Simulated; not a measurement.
System: Ir(100).

The cell holds 7 atoms: 7 Ir. Its edges and angles: a = 2.715 Å, b = 2.715 Å, c = 29.520 Å, α = 90.0°, β = 90.0°, γ = 90.0°. Vacuum lies along c.

```xyz
7
Lattice="2.7153 0.0000 0.0000 0.0000 2.7153 0.0000 0.0000 0.0000 29.5200" Properties=species:S:1:pos:R:3
Ir    0.0000    0.0000    9.0000
Ir    1.3576    1.3576   10.9200
Ir    0.0000    0.0000   12.8400
Ir    1.3576    1.3576   14.7600
Ir    0.0000    0.0000   16.6800
Ir    1.3576    1.3576   18.6000
Ir    0.0000    0.0000   20.5200
```

Level of theory: plane-wave DFT, PBE, built-in PAW. Run with metal Ir, face 100, setting PBE, built-in PAW (420 eV).

Running mean over 1.92 Å of the planar mean; the ramp of the sawtooth is left out.

What does the calculation give for the electron's electrostatic potential energy less the Fermi level against z?

In the vacuum the potential turns flat, and its height over the Fermi level, 5.55 eV, is the work function of the face beside that plateau.

Table of electron's electrostatic potential energy less the Fermi level by z:

z (Å), electron's electrostatic potential energy less the Fermi level (eV) and a bar from the least value:
```
        4        5.5 ##############################
        5        5.5 ##############################
        6        5.5 ##############################
        7        4.7 #############################
        8       -3.5 ################
        9      -12.3 ##
       10      -13.2 #
       11      -13.5 
       12      -13.5 
       13      -13.6 
       14      -13.6 
       15      -13.6 
       16      -13.6 
       17      -13.5 
       18      -13.5 
       19      -13.4 
       20      -13.0 #
       21       -9.7 ######
       22        2.1 #########################
       23        5.3 ##############################
       24        5.5 ##############################
       25        5.5 ##############################
       26        5.5 ##############################
```

Measured cost of this study's runs, whether or not they are used above (Ir, 7 atoms, k-mesh 15×15×1), all on 4 threads of Arm Neoverse N1, shared host:

| run | level | cutoff | wall time |
| --- | --- | --- | --- |
| SCF | PBE | 420 eV | 44 s |
| SCF | LDA | 420 eV | 42 s |
| SCF | PBEsol | 420 eV | 41 s |
| SCF | RPBE | 420 eV | 41 s |
| SCF | r2SCAN | 500 eV | 2 min |
| SCF | PBE | 720 eV | 3.5 min |
| SCF | PBE | 925.2 eV | 2.7 min |
| SCF | LDA | 925.2 eV | 2.6 min |
| relaxation of atoms | PBE | 420 eV | 2.3 min |
| SCF | PBE, spin-orbit | 420 eV | 6.2 min |

[Logs are printed without paths, hosts, clocks, repeated set-up lines and the standing remarks that a program may print on its own settings, such as how far it seeks lower states.]

[Hosts, paths, dates, database ids (printed as entryN), source tags and the programs' standing remarks are cut or masked in the printed files.]

[Maps of the electrostatic potential energy from the program leave out the sawtooth potential of an applied field or a dipole correction, so their vacuum need not be flat; planar profiles and work functions include it.]
